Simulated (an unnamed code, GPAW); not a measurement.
# Work function of bismuthene bilayer, AA at several levels

Aim: the work function of both faces of bismuthene bilayer, AA, and its spread over functionals and bases.

Calculated with GPAW 26.7.0 and the unnamed code; unnamed-code plane waves; layer without images along its normal, relaxation of atoms and in-plane cell, with D3(BJ) dispersion, in the first sound run; inputs show where later runs differ.

Most raw output is cut from this account.

## 1. The starting structure

The cell holds 4 atoms: 4 Bi. Cell: a = 4.340 Å, b = 4.340 Å, c = 24.480 Å, α = 90.0°, β = 90.0°, γ = 120.0°. Regions: layer 1: bismuthene, 2 atoms (2 Bi); layer 2: bismuthene, 2 atoms (2 Bi). Vacuum lies along c.

As a file:

```cif
data_structure
_symmetry_space_group_name_H-M 'P 1'
_symmetry_Int_Tables_number 1
_cell_length_a 4.3400
_cell_length_b 4.3400
_cell_length_c 24.4800
_cell_angle_alpha 90.000
_cell_angle_beta 90.000
_cell_angle_gamma 120.000
_cell_volume 399.32
loop_
_atom_site_label
_atom_site_type_symbol
_atom_site_fract_x
_atom_site_fract_y
_atom_site_fract_z
_atom_site_occupancy
Bi1 Bi 0.66667 0.33333 0.36765 1
Bi2 Bi 0.33333 0.66667 0.43873 1
Bi3 Bi 0.66667 0.33333 0.56127 1
Bi4 Bi 0.33333 0.66667 0.63235 1
```

## 2. Relaxing the atoms

Forces are removed first; all later runs use this geometry.

Contents of input.yaml:

```yaml
crystal:
  lattice:
    - [4.34, 0.0, 0.0]
    - [-2.17, 3.7585502524, 0.0]
    - [0.0, 0.0, 24.4800000012]
  atoms:
    - { symbol: Bi, position: [0.6666666667, 0.3333333333, 0.3676470588] }
    - { symbol: Bi, position: [0.3333333333, 0.6666666667, 0.4387254902] }
    - { symbol: Bi, position: [0.6666666667, 0.3333333333, 0.5612745098] }
    - { symbol: Bi, position: [0.3333333333, 0.6666666667, 0.6323529412] }
  periodic: [true, true, false]
kpoints:
  mp_grid: { grid: [9, 9, 1] }
hamiltonian:
  xc: pbe
  dispersion: d3bj
scf:
  occupations: { method: fermi_dirac, width: 0.05 }
relax:
  f_tol: 0.01
  max_steps: 90
  cell: {}
```

Launch:

```bash
$ dft run input.yaml --threads 4 --pin off --max-ram 8192MiB --backend cpu --events-out ev --progress --plain --runs-dir out
```

Wall time 18 s (4 threads of Arm Neoverse V2, shared host); peak memory 1 GiB; 67 s of CPU time.

The steps of the relaxation:

| step | energy less that of the first step (eV) | largest force component (eV/Å) | volume (Å³) |
| --- | --- | --- | --- |
| 1 | 0.0000 | 0.0994 | 599.63 |
| 2 | -0.0027 | 0.1395 | 592.58 |
| 3 | -0.0086 | 0.0298 | 590.40 |
| 4 | -0.0088 | 0.0097 | 589.48 |
| 5* | -0.0084 | 0.0097 | 589.48 |

Relaxation steps marked * repeat the geometry before them on a plane-wave basis chosen anew for their cell, so energy and pressure can jump there.

The run keeps the 12 symmetry operations that it works with, so distortions that break them were not tested.

| cell as run | before | after | change |
| --- | --- | --- | --- |
| a (Å) | 4.340 | 4.303 | -0.9 % |
| b (Å) | 4.340 | 4.303 | -0.9 % |

The atoms that moved most (Å, along periodic axes as changes of fractional coordinates times the final cell, across vacuum about the mean position):

| atom | dx | dy | dz | length |
| --- | --- | --- | --- | --- |
| Bi2 | 0.000 | 0.000 | 0.035 | 0.035 |
| Bi3 | 0.000 | 0.000 | -0.035 | 0.035 |
| Bi4 | 0.000 | 0.000 | -0.030 | 0.030 |
| Bi1 | 0.000 | 0.000 | 0.030 | 0.030 |

Final coordinates:

```xyz
4
Lattice="4.3031 0.0000 0.0000 -2.1516 3.7266 0.0000 0.0000 0.0000 36.7600" Properties=species:S:1:pos:R:3
Bi    2.1516    1.2422    9.0299
Bi    0.0000    2.4844   10.7754
Bi    2.1516    1.2422   13.7046
Bi    0.0000    2.4844   15.4501
```

This step gave:

```
free energy         : -49587.0778 eV
smearing term TS    : 0.002361 eV
gap by band count   : 0.2491 eV
symmetry operations : 12
```

The relaxation lowered the energy of the cell by 0.00836 eV.

## 3. The slab's potential

The work function is the vacuum plateau of the electrostatic potential less the Fermi level; a dipole layer lets the two faces have plateaus of their own.

This step: GPAW, PAW setups; slab in vacuum (GPAW 26.7.0).

The cell differs from the one that the last finished run ended in (c 36.760 → 24.420 Å).

Contents of run.py:

```python
import json
import numpy as np
from ase import Atoms
from gpaw import GPAW, PW

slab = Atoms(
    ['Bi', 'Bi', 'Bi', 'Bi'],
    positions=[
        [2.15155, 1.24220, 9.00000],
        [-0.00000, 2.48440, 10.74550],
        [2.15155, 1.24220, 13.67465],
        [-0.00000, 2.48440, 15.42015]],
    cell=[[4.30311, 0.0, -0.0], [-2.15155, 3.7266, 0.0], [-0.0, -0.0, 24.4202]],
    pbc=[True, True, False])

slab.calc = GPAW(mode=PW(400), xc='PBE', kpts={'size': (9, 9, 1), 'gamma': True},
                 occupations={'name': 'fermi-dirac', 'width': 0.05}, nbands='160%',
                 convergence={'density': 1e-05}, maxiter=200,
                 poissonsolver={'dipolelayer': 'xy'},
                 symmetry={'tolerance': 1e-3}, txt='slab.txt')
result = {}
energy = slab.get_potential_energy()
fermi = slab.calc.get_fermi_level()
v = slab.calc.get_electrostatic_potential().mean((0, 1)) - fermi
n = slab.calc.get_pseudo_density().mean((0, 1))
L = slab.cell[2, 2]
z = np.arange(len(v)) * L / len(v)
low, high = slab.positions[:, 2].min(), slab.positions[:, 2].max()
below, above = np.interp([low - 6.8, high + 6.8], z, v)
slopes = [np.interp(x, z, np.gradient(v, z)) for x in (low - 6.8, high + 6.8)]
eps = np.array([[slab.calc.get_eigenvalues(k, s) for k in range(len(slab.calc.get_ibz_k_points()))]
                for s in range(slab.calc.get_number_of_spins())]) - fermi
top, bottom = eps[eps < 0].max(), eps[eps > 0].min()
dipole = slab.get_dipole_moment()[2]
print(f'energy {energy:.4f} eV, Fermi level {fermi:.4f} eV, dipole {dipole:.5f} e A')
print(f'potential 6.8 A off the faces, from the Fermi level: lower {below:.4f} eV, upper {above:.4f} eV')
print(f'slope of the potential there: lower {slopes[0]:.5f}, upper {slopes[1]:.5f} eV/A')
print(f'nearest levels on the mesh: {top:.4f} and {bottom:.4f} eV')
print('magnetic moment', round(slab.get_magnetic_moment(), 3))
result.update(energy=energy, fermi=fermi, dipole=dipole, below=below, above=above, slopes=slopes, edges=[top, bottom],
              z=z.tolist(), v=v.tolist(), n=n.tolist(), positions=slab.positions.tolist(),
              forces=slab.get_forces(apply_constraint=False).tolist(), moments=slab.get_magnetic_moments().tolist())
json.dump(result, open('result.json', 'w'))
```

Launch:

```bash
$ OMP_NUM_THREADS=1 OPENBLAS_NUM_THREADS=1 python run.py
```

This step gave:

```
dipole along the normal                    : -4.31e-4 e·Å
levels nearest the Fermi level on the mesh : -0.1637, 0.1227 eV from the Fermi level
upper work function                        : 3.907 eV
lower work function                        : 3.898 eV
```

Table of electrostatic potential energy of an electron (without an applied field's), less the Fermi level, planar mean by z:

z (Å), electrostatic potential energy of an electron (without an applied field's), less the Fermi level, planar mean (eV) and a bar from the least value:
```
      0.0        3.9 ##############################
      0.5        3.9 ##############################
      1.0        3.9 ##############################
      1.5        3.9 ##############################
      2.0        3.9 ##############################
      2.5        3.9 ##############################
      3.0        3.9 ##############################
      3.5        3.9 ##############################
      4.0        3.9 ##############################
      4.5        3.9 ##############################
      5.0        3.9 ##############################
      5.5        3.9 ##############################
      6.0        3.9 ##############################
      6.5        3.8 ##############################
      7.0        3.6 ##############################
      7.5        3.0 ############################
      8.0        0.8 #########################
      8.5       -6.0 #############
      9.0      -13.4 
      9.5       -7.3 ###########
     10.0       -4.6 ###############
     10.5      -11.5 ###
     11.0      -10.9 ####
     11.5       -1.8 ####################
     12.0        1.8 ##########################
     12.5        1.5 ##########################
     13.0       -3.0 ##################
     13.5      -12.1 ##
     14.0      -10.2 ######
     14.5       -4.2 ################
     15.0       -8.6 ########
     15.5      -13.1 #
     16.0       -4.5 ###############
     16.5        1.4 ##########################
     17.0        3.2 #############################
     17.5        3.7 ##############################
     18.0        3.8 ##############################
     18.5        3.9 ##############################
     19.0        3.9 ##############################
     19.5        3.9 ##############################
     20.0        3.9 ##############################
     20.5        3.9 ##############################
     21.0        3.9 ##############################
     21.5        3.9 ##############################
     22.0        3.9 ##############################
     22.5        3.9 ##############################
     23.0        3.9 ##############################
     23.5        3.9 ##############################
     24.0        3.9 ##############################
```

The pseudo valence density, planar mean oscillates, so the rows of the table below give means over windows of 1.83 Å about each position, cut where the curve ends. Its maxima inside the range that stand out by 2 % of the span (Å: e/Å³): 9.0: 0.914, 10.8: 0.917, 13.6: 0.917, 15.5: 0.914. Its minima: 10.0: 0.287, 12.2: 0.0682, 14.4: 0.287.

Pseudo valence density, planar mean against z; means over each step:

| z (Å) | pseudo valence density, planar mean (e/Å³) |
| --- | --- |
| 4.58 | 4.9e-5 |
| 6.41 | 0.00427 |
| 8.23 | 0.325 |
| 10.07 | 0.540 |
| 11.89 | 0.185 |
| 13.73 | 0.494 |
| 15.55 | 0.476 |
| 17.38 | 0.0208 |
| 19.21 | 2.2e-4 |
| 21.05 | 2.9e-6 |

Force by atom:

| atom | x (eV/Å) | y (eV/Å) | z (eV/Å) | size |
| --- | --- | --- | --- | --- |
| Bi1 | 0.0000 | 0.0000 | -0.0879 | 0.0879 |
| Bi2 | 0.0000 | 0.0000 | -0.0715 | 0.0715 |
| Bi3 | 0.0000 | 0.0000 | 0.0715 | 0.0715 |
| Bi4 | 0.0000 | 0.0000 | 0.0879 | 0.0879 |

The potential is flat to 8.0e-5 eV/Å where it is read, so the vacuum is wide enough. The geometry is the other program's minimum (found with a dispersion term); here the largest force on a free atom is 0.088 eV/Å.

## 4. Self-consistent run: xc = "vdW-DF2"

The same geometry under vdW-DF2, to see how far the functional moves the levels against the vacuum (the van der Waals functionals take revPBE setups).

run.py, as its differences from that of step 3:

```diff
@@ -15,3 +15,3 @@
 
-slab.calc = GPAW(mode=PW(400), xc='PBE', kpts={'size': (9, 9, 1), 'gamma': True},
+slab.calc = GPAW(mode=PW(400), xc='vdW-DF2', kpts={'size': (9, 9, 1), 'gamma': True},
                  occupations={'name': 'fermi-dirac', 'width': 0.05}, nbands='160%',
```

This step gave:

```
dipole along the normal                    : -4.25e-4 e·Å
levels nearest the Fermi level on the mesh : -0.1531, 0.1270 eV from the Fermi level
upper work function                        : 4.307 eV
lower work function                        : 4.298 eV
```

The electrostatic potential energy of an electron (without an applied field's), less the Fermi level, planar mean oscillates, so the rows of the table below give means over windows of 1 Å about each position, cut where the curve ends. Its maxima inside the range that stand out by 2 % of the span (Å: eV): 9.9: -4.31, 12.2: 2.00, 14.6: -4.30. Its minima: 9.1: -13.6, 10.8: -13.6, 13.6: -13.6, 15.4: -13.6.

The electrostatic potential energy of an electron (without an applied field's), less the Fermi level, planar mean by z; means over each step:

| z (Å) | electrostatic potential energy of an electron (without an applied field's), less the Fermi level, planar mean (eV) |
| --- | --- |
| 0 | 4.30 |
| 1 | 4.30 |
| 2 | 4.30 |
| 3 | 4.30 |
| 4 | 4.30 |
| 5 | 4.29 |
| 6 | 4.26 |
| 7 | 3.89 |
| 8 | 0.116 |
| 9 | -10.9 |
| 10 | -6.52 |
| 11 | -9.54 |
| 12 | 1.07 |
| 13 | -4.06 |
| 14 | -9.72 |
| 15 | -8.91 |
| 16 | -5.16 |
| 17 | 3.22 |
| 18 | 4.20 |
| 19 | 4.30 |
| 20 | 4.31 |
| 21 | 4.31 |
| 22 | 4.31 |
| 23 | 4.31 |
| 24 | 4.31 |

Pseudo valence density, planar mean against z:

| z (Å) | pseudo valence density, planar mean (e/Å³) |
| --- | --- |
| 4.5 | 2.9e-5 |
| 5.0 | 9.6e-5 |
| 5.5 | 3.0e-4 |
| 6.0 | 9.8e-4 |
| 6.5 | 0.00302 |
| 7.0 | 0.00991 |
| 7.5 | 0.0320 |
| 8.0 | 0.108 |
| 8.5 | 0.349 |
| 9.0 | 0.894 |
| 9.5 | 0.411 |
| 10.0 | 0.295 |
| 10.5 | 0.708 |
| 11.0 | 0.673 |
| 11.5 | 0.193 |
| 12.0 | 0.0781 |
| 12.5 | 0.0889 |
| 13.0 | 0.223 |
| 13.5 | 0.766 |
| 14.0 | 0.597 |
| 14.5 | 0.287 |
| 15.0 | 0.488 |
| 15.5 | 0.874 |
| 16.0 | 0.286 |
| 16.5 | 0.0879 |
| 17.0 | 0.0269 |
| 17.5 | 0.00800 |
| 18.0 | 0.00257 |
| 18.5 | 8.0e-4 |
| 19.0 | 2.6e-4 |
| 19.5 | 7.9e-5 |

Force by atom:

| atom | x (eV/Å) | y (eV/Å) | z (eV/Å) | size |
| --- | --- | --- | --- | --- |
| Bi1 | 0.000 | 0.000 | -0.780 | 0.780 |
| Bi2 | 0.000 | 0.000 | 0.353 | 0.353 |
| Bi3 | 0.000 | 0.000 | -0.353 | 0.353 |
| Bi4 | 0.000 | 0.000 | 0.780 | 0.780 |

The upper face's work function is 4.307 eV, against 3.907 eV in the first plane-wave PBE run at this geometry.

## 5. Self-consistent run: xc = "LDA"

The same geometry under LDA, to see how far the functional moves the levels against the vacuum.

run.py, as its differences from that of step 4:

```diff
@@ -15,3 +15,3 @@
 
-slab.calc = GPAW(mode=PW(400), xc='vdW-DF2', kpts={'size': (9, 9, 1), 'gamma': True},
+slab.calc = GPAW(mode=PW(400), xc='LDA', kpts={'size': (9, 9, 1), 'gamma': True},
                  occupations={'name': 'fermi-dirac', 'width': 0.05}, nbands='160%',
```

This step gave:

```
dipole along the normal                    : -4.36e-4 e·Å
levels nearest the Fermi level on the mesh : -0.1406, 0.09294 eV from the Fermi level
upper work function                        : 4.210 eV
lower work function                        : 4.201 eV
```

The electrostatic potential energy of an electron (without an applied field's), less the Fermi level, planar mean oscillates, so the rows of the table below give means over windows of 1 Å about each position, cut where the curve ends. Its maxima inside the range that stand out by 2 % of the span (Å: eV): 9.9: -3.75, 12.2: 2.44, 14.6: -3.75. Its minima: 9.1: -13.1, 10.8: -13.1, 13.6: -13.1, 15.4: -13.1.

Electrostatic potential energy of an electron (without an applied field's), less the Fermi level, planar mean against z; means over each step:

| z (Å) | electrostatic potential energy of an electron (without an applied field's), less the Fermi level, planar mean (eV) |
| --- | --- |
| 0 | 4.20 |
| 1 | 4.20 |
| 2 | 4.20 |
| 3 | 4.20 |
| 4 | 4.20 |
| 5 | 4.20 |
| 6 | 4.17 |
| 7 | 3.88 |
| 8 | 0.343 |
| 9 | -10.4 |
| 10 | -5.96 |
| 11 | -9.04 |
| 12 | 1.53 |
| 13 | -3.58 |
| 14 | -9.18 |
| 15 | -8.39 |
| 16 | -4.81 |
| 17 | 3.29 |
| 18 | 4.14 |
| 19 | 4.20 |
| 20 | 4.21 |
| 21 | 4.21 |
| 22 | 4.21 |
| 23 | 4.21 |
| 24 | 4.21 |

The upper face's work function is 4.210 eV, against 3.907 eV in the first plane-wave PBE run at this geometry.

## 6. Self-consistent run: xc = "RPBE"

The same geometry under RPBE, to see how far the functional moves the levels against the vacuum.

run.py, as its differences from that of step 5:

```diff
@@ -15,3 +15,3 @@
 
-slab.calc = GPAW(mode=PW(400), xc='LDA', kpts={'size': (9, 9, 1), 'gamma': True},
+slab.calc = GPAW(mode=PW(400), xc='RPBE', kpts={'size': (9, 9, 1), 'gamma': True},
                  occupations={'name': 'fermi-dirac', 'width': 0.05}, nbands='160%',
```

This step gave:

```
dipole along the normal                    : -4.30e-4 e·Å
levels nearest the Fermi level on the mesh : -0.1856, 0.1373 eV from the Fermi level
upper work function                        : 3.775 eV
lower work function                        : 3.766 eV
```

The upper face's work function is 3.775 eV, against 3.907 eV in the first plane-wave PBE run at this geometry.

## 7. Real-space grid: mode = "fd"

A real-space grid is a second complete basis, so it checks the plane-wave result.

run.py, as its differences from that of step 6:

```diff
@@ -3,3 +3,3 @@
 from ase import Atoms
-from gpaw import GPAW, PW
+from gpaw import GPAW
 
@@ -15,3 +15,3 @@
 
-slab.calc = GPAW(mode=PW(400), xc='RPBE', kpts={'size': (9, 9, 1), 'gamma': True},
+slab.calc = GPAW(mode='fd', h=0.18, xc='PBE', kpts={'size': (9, 9, 1), 'gamma': True},
                  occupations={'name': 'fermi-dirac', 'width': 0.05}, nbands='160%',
```

This step gave:

```
dipole along the normal                    : -4.54e-4 e·Å
levels nearest the Fermi level on the mesh : -0.1658, 0.1250 eV from the Fermi level
upper work function                        : 3.907 eV
lower work function                        : 3.898 eV
```

The electrostatic potential energy of an electron (without an applied field's), less the Fermi level, planar mean oscillates, so the rows of the table below give means over windows of 1 Å about each position, cut where the curve ends. Its maxima inside the range that stand out by 2 % of the span (Å: eV): 9.9: -4.13, 12.2: 2.06, 14.5: -4.13. Its minima: 9.0: -13.5, 10.8: -13.5, 13.6: -13.5, 15.4: -13.5.

Electrostatic potential energy of an electron (without an applied field's), less the Fermi level, planar mean against z; means over each step:

| z (Å) | electrostatic potential energy of an electron (without an applied field's), less the Fermi level, planar mean (eV) |
| --- | --- |
| 0 | 3.90 |
| 1 | 3.90 |
| 2 | 3.90 |
| 3 | 3.90 |
| 4 | 3.90 |
| 5 | 3.90 |
| 6 | 3.87 |
| 7 | 3.57 |
| 8 | 0.0170 |
| 9 | -10.8 |
| 10 | -6.32 |
| 11 | -9.41 |
| 12 | 1.14 |
| 13 | -3.95 |
| 14 | -9.55 |
| 15 | -8.75 |
| 16 | -5.15 |
| 17 | 2.97 |
| 18 | 3.83 |
| 19 | 3.90 |
| 20 | 3.91 |
| 21 | 3.91 |
| 22 | 3.91 |
| 23 | 3.91 |
| 24 | 3.91 |

The upper face's work function is 3.907 eV, against 3.907 eV in the first plane-wave PBE run at this geometry.

## 8. Atomic orbitals: mode = "lcao"

Atom-centred orbitals end a few angstrom from the surface, which tests how much the density's tail matters.

run.py, as its differences from that of step 7:

```diff
@@ -15,4 +15,4 @@
 
-slab.calc = GPAW(mode='fd', h=0.18, xc='PBE', kpts={'size': (9, 9, 1), 'gamma': True},
-                 occupations={'name': 'fermi-dirac', 'width': 0.05}, nbands='160%',
+slab.calc = GPAW(mode='lcao', basis='dzp', h=0.18, xc='PBE', kpts={'size': (9, 9, 1), 'gamma': True},
+                 occupations={'name': 'fermi-dirac', 'width': 0.05}, nbands='120%',
                  convergence={'density': 1e-05}, maxiter=200,
```

Numbers from this step:

| Quantity | Value |
| --- | --- |
| dipole along the normal | -4.62e-4 e·Å |
| levels nearest the Fermi level on the mesh | -0.1953, 0.1610 eV from the Fermi level |
| upper work function | 3.610 eV |
| lower work function | 3.601 eV |

The electrostatic potential energy of an electron (without an applied field's), less the Fermi level, planar mean oscillates, so the rows of the table below give means over windows of 1 Å about each position, cut where the curve ends. Its maxima inside the range that stand out by 2 % of the span (Å: eV): 9.9: -4.24, 12.2: 1.99, 14.5: -4.24. Its minima: 9.0: -13.6, 10.8: -13.5, 13.6: -13.5, 15.4: -13.6.

Table of electrostatic potential energy of an electron (without an applied field's), less the Fermi level, planar mean by z; means over each step:

z (Å), electrostatic potential energy of an electron (without an applied field's), less the Fermi level, planar mean (eV) and a bar from the least value:
```
        0        3.6 ##############################
        1        3.6 ##############################
        2        3.6 ##############################
        3        3.6 ##############################
        4        3.6 ##############################
        5        3.6 ##############################
        6        3.6 ##############################
        7        3.4 ##############################
        8       -0.1 ######################
        9      -10.9 
       10       -6.4 #########
       11       -9.5 ###
       12        1.1 #########################
       13       -4.0 ##############
       14       -9.6 ###
       15       -8.8 ####
       16       -5.2 ############
       17        2.8 ############################
       18        3.6 ##############################
       19        3.6 ##############################
       20        3.6 ##############################
       21        3.6 ##############################
       22        3.6 ##############################
       23        3.6 ##############################
       24        3.6 ##############################
```

The upper face's work function is 3.610 eV, against 3.907 eV in the first plane-wave PBE run at this geometry.

## 9. All levels side by side

The runs compared:

| no. | run | upper work function (eV) | lower work function (eV) |
| --- | --- | --- | --- |
| 1 | pw | 3.907 | 3.898 |
| 2 | vdW DF2 | 4.307 | 4.298 |
| 3 | LDA | 4.210 | 4.201 |
| 4 | RPBE | 3.775 | 3.766 |
| 5 | fd | 3.907 | 3.898 |
| 6 | lcao | 3.610 | 3.601 |

(Part 1 of 2 ends here.)

[Logs are printed without paths, hosts, clocks, repeated set-up lines and the standing remarks that a program may print on its own settings, such as how far it seeks lower states.]

[Hosts, paths, dates, database ids (printed as entryN), source tags and the programs' standing remarks are cut or masked in the printed files.]
